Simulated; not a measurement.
# Stretching the Sn chain started as a zigzag, part 2 of 2

Wanted: energy, moment and open channels of the Sn chain started as a zigzag from 12 % compression to 30 % stretch.

DFT PBE, plane waves, PAW; relaxation of a chain's period (the session's first sound run).

So far, conductance of the lead as this run defines it (G₀): step 4 (the chain at a fixed length, period over the relaxed period …) 2.57; step 6 (period over the relaxed period 0.92, k-mesh 1×1×19) 2.31; step 8 (period over the relaxed period 0.96, k-mesh 1×1×19) 2.00; step 10 (period over the relaxed period 1, k-mesh 1×1×18) 2.00; step 12 (period over the relaxed period 1.04, k-mesh 1×1×17) 2.00.

In doubt: warnings of the run leave room for a lower electronic state (step 3), so energies may not be the lowest and differences between runs may mislead.

## 14. At a set period, period over the relaxed period 1.08, k-mesh 1×1×17

This step: DFT PBE, plane waves, PAW; channels and complex bands of a perfect chain.

The period is set to 1.08 times the relaxed one: the two rows can move towards or away from each other, so bond angles take up part of the strain.

File input.yaml:

```yaml
crystal:
  lattice:
    - [9.0, 0.0, 0.0]
    - [0.0, 7.5, 0.0]
    - [0.0, 0.0, 4.9934950423]
  atoms:
    - { symbol: Sn, position: [0.425629076, 0.5, 0.0], spin: 0.5 }
    - { symbol: Sn, position: [0.574370924, 0.5, 0.5], spin: 0.5 }
magnetization:
  spin_polarized: true
kpoints:
  mp_grid: { grid: [1, 1, 17] }
scf:
  occupations: { method: fermi_dirac, width: 0.05 }
hamiltonian:
  xc: pbe
output:
  transmission:
    e_range: [-2, 2]
    de: 0.035
    kmesh: [1, 1]
    reduced_basis: true
    leads: [[0, 0]]
  stress: true
```

Started as:

```console
> dft run input.yaml --threads 4 --pin off --max-ram 8192MiB --backend cpu --events-out ev --progress --plain --runs-dir out
```

Run time: 57 s. Hardware: 4 threads of Arm Neoverse V1, shared host; peak memory 0.67 GiB.

At the computed energy nearest the Fermi level there are 2 spin-up and 2 spin-down channels, and the thermal average gives 2.00 G₀. The change of length costs 0.101 eV a cell and leaves no moment.

## 15. Strain along the wire, period over the relaxed period 1.13, k-mesh 1×1×16

This step: DFT PBE, plane waves, PAW; relaxation at a fixed period.

The period is set to 1.13 times the relaxed one and the atoms relax within it: the two rows can move towards or away from each other, so bond angles take up part of the strain.

The cell differs from the one that the last finished run ended in (c 4.993 → 5.225 Å).

input.yaml, the sections that differ from step 14:

```yaml
crystal:
  lattice:
    - [9.0, 0.0, 0.0]
    - [0.0, 7.5, 0.0]
    - [0.0, 0.0, 5.2246753683]
  atoms:
    - { symbol: Sn, position: [0.416675582, 0.5, 0.0], spin: 0.5 }
    - { symbol: Sn, position: [0.583324418, 0.5, 0.5], spin: 0.5 }
kpoints:
  mp_grid: { grid: [1, 1, 16] }
relax:
  max_steps: 40
# magnetization, scf, hamiltonian: as in step 14
# output: removed
```

It took 8.3 s on 4 threads; peak memory 0.63 GiB.

The relaxation ends 38 meV an atom lower, with a largest force component of 0.0085 eV/Å.

## 16. The chain at a fixed length, period over the relaxed period 1.13, k-mesh 1×1×16

This step: DFT PBE, plane waves, PAW; channels and complex bands of a perfect chain.

The period is set to 1.13 times the relaxed one: the two rows can move towards or away from each other, so bond angles take up part of the strain.

input.yaml, the sections that differ from step 15:

```yaml
crystal:
  lattice:
    - [9.0, 0.0, 0.0]
    - [0.0, 7.5, 0.0]
    - [0.0, 0.0, 5.2246753683]
  atoms:
    - { symbol: Sn, position: [0.430019283, 0.5, 0.0], spin: 0.5 }
    - { symbol: Sn, position: [0.569980717, 0.5, 0.5], spin: 0.5 }
output:
  transmission:
    e_range: [-2, 2]
    de: 0.035
    kmesh: [1, 1]
    reduced_basis: true
    leads: [[0, 0]]
  stress: true
# magnetization, kpoints, scf, hamiltonian: as in step 15
# relax: removed
```

The job ended after 44 s (4 threads; peak memory 0.65 GiB; 2.6 min of CPU time).

Open channels of the lead against energy, zero at the Fermi level:

| energy (eV) | spin up | spin down |
| --- | --- | --- |
| -1.790 | 0 | 0 |
| -1.685 | 1 | 1 |
| -1.615 | 1 | 1 |
| -1.510 | 1 | 1 |
| -1.405 | 1 | 1 |
| -1.300 | 1 | 1 |
| -1.195 | 1 | 1 |
| -1.090 | 1 | 1 |
| -0.985 | 1 | 1 |
| -0.915 | 1 | 1 |
| -0.810 | 1 | 1 |
| -0.705 | 2 | 2 |
| -0.600 | 2 | 2 |
| -0.495 | 2 | 2 |
| -0.390 | 2 | 2 |
| -0.285 | 2 | 2 |
| -0.215 | 2 | 2 |
| -0.110 | 2 | 2 |
| -0.005 | 2 | 2 |
| 0.100 | 2 | 2 |
| 0.205 | 2 | 2 |
| 0.310 | 2 | 2 |
| 0.415 | 3 | 3 |
| 0.485 | 3 | 3 |
| 0.590 | 3 | 3 |
| 0.695 | 3 | 3 |
| 0.800 | 3 | 3 |
| 0.905 | 3 | 3 |
| 1.010 | 3 | 3 |
| 1.115 | 3 | 3 |
| 1.185 | 3 | 3 |
| 1.290 | 2 | 2 |
| 1.395 | 2 | 2 |
| 1.500 | 2 | 2 |
| 1.605 | 2 | 2 |
| 1.710 | 2 | 2 |
| 1.815 | 2 | 2 |
| 1.885 | 2 | 2 |

At the computed energy nearest the Fermi level there are 2 spin-up and 2 spin-down channels, and the thermal average gives 2.00 G₀. The change of length costs 0.257 eV a cell and leaves no moment.

## 17. Strain along the wire, period over the relaxed period 1.2, k-mesh 1×1×15

This step: DFT PBE, plane waves, PAW; relaxation at a fixed period.

The period is set to 1.2 times the relaxed one and the atoms relax within it: the two rows can move towards or away from each other, so bond angles take up part of the strain.

The cell differs from the one that the last finished run ended in (c 5.225 → 5.548 Å).

input.yaml, the sections that differ from step 16:

```yaml
crystal:
  lattice:
    - [9.0, 0.0, 0.0]
    - [0.0, 7.5, 0.0]
    - [0.0, 0.0, 5.5483278247]
  atoms:
    - { symbol: Sn, position: [0.416675582, 0.5, 0.0], spin: 0.5 }
    - { symbol: Sn, position: [0.583324418, 0.5, 0.5], spin: 0.5 }
kpoints:
  mp_grid: { grid: [1, 1, 15] }
relax:
  max_steps: 40
# magnetization, scf, hamiltonian: as in step 16
# output: removed
```

It took 23 s on 4 threads; peak memory 0.65 GiB; 85 s of CPU time.

The relaxation ends 72 meV an atom lower, with a largest force component of 0.0042 eV/Å.

## 18. The chain at a fixed length, period over the relaxed period 1.2, k-mesh 1×1×15

This step: DFT PBE, plane waves, PAW; channels and complex bands of a perfect chain.

The period is set to 1.2 times the relaxed one: the two rows can move towards or away from each other, so bond angles take up part of the strain.

input.yaml, the sections that differ from step 17:

```yaml
crystal:
  lattice:
    - [9.0, 0.0, 0.0]
    - [0.0, 7.5, 0.0]
    - [0.0, 0.0, 5.5483278247]
  atoms:
    - { symbol: Sn, position: [0.4497856577, 0.5, 0.0], spin: 0.5 }
    - { symbol: Sn, position: [0.5502143423, 0.5, 0.5], spin: 0.5 }
output:
  transmission:
    e_range: [-2, 2]
    de: 0.035
    kmesh: [1, 1]
    reduced_basis: true
    leads: [[0, 0]]
  stress: true
# magnetization, kpoints, scf, hamiltonian: as in step 17
# relax: removed
```

The job ended after 39 s (4 threads; peak memory 0.63 GiB).

At the computed energy nearest the Fermi level there are 3 spin-up and 3 spin-down channels, and the thermal average gives 3.00 G₀. The change of length costs 0.530 eV a cell and leaves no moment.

For the conductance of the lead as this run defines it, step 4 gave 2.57 G₀; this run, with period over the relaxed period 1.2 and k-mesh 1×1×15, gives 3.00 G₀ (+17 %).

## 19. At a strained period, period over the relaxed period 1.3, k-mesh 1×1×14

This step: DFT PBE, plane waves, PAW; relaxation at a fixed period.

The period is set to 1.3 times the relaxed one and the atoms relax within it: the two rows can move towards or away from each other, so bond angles take up part of the strain.

The cell differs from the one that the last finished run ended in (c 5.548 → 6.011 Å).

input.yaml, the sections that differ from step 18:

```yaml
crystal:
  lattice:
    - [9.0, 0.0, 0.0]
    - [0.0, 7.5, 0.0]
    - [0.0, 0.0, 6.0106884768]
  atoms:
    - { symbol: Sn, position: [0.416675582, 0.5, 0.0], spin: 0.5 }
    - { symbol: Sn, position: [0.583324418, 0.5, 0.5], spin: 0.5 }
kpoints:
  mp_grid: { grid: [1, 1, 14] }
relax:
  max_steps: 40
# magnetization, scf, hamiltonian: as in step 18
# output: removed
```

Wall time 27 s (4 threads); peak memory 0.69 GiB; 1.7 min of CPU time.

The relaxation ends 200 meV an atom lower, with a largest force component of 0.0051 eV/Å.

## 20. The series together

Times are for 4 threads of Arm Neoverse V1, shared host. The series side by side:

| no. | period over the relaxed period | k-mesh | free energy less the lowest (eV) | time | memory (GiB) |
| --- | --- | --- | --- | --- | --- |
| 1 | 0.88 | 1×1×20 | 0.1577 | 16 s | 0.58 |
| 2 | 0.92 | 1×1×19 | 0.1252 | 10 s | 0.57 |
| 3 | 0.96 | 1×1×19 | 0.03237 | 7.4 s | 0.57 |
| 4 | 1 | 1×1×18 | 0 | 3.6 s | 0.58 |
| 5 | 1.04 | 1×1×17 | 0.02666 | 7.7 s | 0.6 |
| 6 | 1.08 | 1×1×17 | 0.1009 | 8 s | 0.61 |
| 7 | 1.13 | 1×1×16 | 0.2528 | 8.3 s | 0.63 |
| 8 | 1.2 | 1×1×15 | 0.5221 | 23 s | 0.65 |
| 9 | 1.3 | 1×1×14 | 0.8117 | 27 s | 0.69 |

## 21. At a set period, period over the relaxed period 1.3, k-mesh 1×1×14

This step: DFT PBE, plane waves, PAW; channels and complex bands of a perfect chain.

The period is set to 1.3 times the relaxed one: the two rows can move towards or away from each other, so bond angles take up part of the strain.

input.yaml, the sections that differ from step 19:

```yaml
crystal:
  lattice:
    - [9.0, 0.0, 0.0]
    - [0.0, 7.5, 0.0]
    - [0.0, 0.0, 6.0106884768]
  atoms:
    - { symbol: Sn, position: [0.5127889417, 0.5, 0.0], spin: 0.5 }
    - { symbol: Sn, position: [0.4872110583, 0.5, 0.5], spin: 0.5 }
output:
  transmission:
    e_range: [-2, 2]
    de: 0.035
    kmesh: [1, 1]
    reduced_basis: true
    leads: [[0, 0]]
  stress: true
# magnetization, kpoints, scf, hamiltonian: as in step 19
# relax: removed
```

Elapsed: 38 s, on 4 threads; peak memory 0.67 GiB; 2.3 min of CPU time.

At the computed energy nearest the Fermi level there are 3 spin-up and 3 spin-down channels, and the thermal average gives 3.00 G₀. The change of length costs 0.818 eV a cell and leaves no moment.

Between step 4 and this run (period over the relaxed period 1.3 and k-mesh 1×1×14) the value for the conductance of the lead as this run defines it moves from 2.57 G₀ to 3.00 G₀ (+17 %).

## 22. The series together

Times are for 4 threads of Arm Neoverse V1, shared host. Results by setting:

| no. | period over the relaxed period | conductance of the lead as this run defines it (G₀) | absolute moment (μB) | energy at zero smearing less the lowest (eV) | time | memory (GiB) |
| --- | --- | --- | --- | --- | --- | --- |
| 1 | 0.88 | 2.566 | 0.7088 | 0.1412 | 68 s | 0.75 |
| 2 | 0.92 | 2.313 | 0 | 0.1280 | 45 s | 0.67 |
| 3 | 0.96 | 2.000 | 0 | 0.03425 | 47 s | 0.67 |
| 4 | 1 | 2.000 | 0 | 0 | 43 s | 0.66 |
| 5 | 1.04 | 2.000 | 0 | 0.02753 | 51 s | 0.67 |
| 6 | 1.08 | 2.000 | 0 | 0.1015 | 57 s | 0.67 |
| 7 | 1.13 | 2.000 | 0 | 0.2568 | 44 s | 0.65 |
| 8 | 1.2 | 2.999 | 0 | 0.5297 | 39 s | 0.63 |
| 9 | 1.3 | 3.000 | 0 | 0.8178 | 38 s | 0.67 |

## 23. What came out

```
relaxed cell length              : 4.624 Å
conductance at period × 0.88     : 2.57 G₀
conductance at period × 1.0      : 2.00 G₀
conductance at period × 1.13     : 2.00 G₀
conductance at period × 1.3      : 3.00 G₀
absolute moment at period × 0.88 : 0.709 μB
absolute moment at period × 1.0  : 0 μB
absolute moment at period × 1.3  : 0 μB
```

What this shows: The conductance goes from 2.57 G₀ at the shortest period to 3.00 G₀ at the longest, while the magnetic state changes too. At the relaxed period it forms two rows 1.50 Å apart, with 2.76 Å between atoms of unlike rows and 4.62 Å along a row: a zigzag. Transport is coherent and elastic here: the atoms are frozen, so scattering by vibrations plays no part. No search over magnetic orders was made; another may lie lower.

[Logs are printed without paths, hosts, clocks, repeated set-up lines and the standing remarks that a program may print on its own settings, such as how far it seeks lower states.]

[Hosts, paths, dates, database ids (printed as entryN), source tags and the programs' standing remarks are cut or masked in the printed files.]
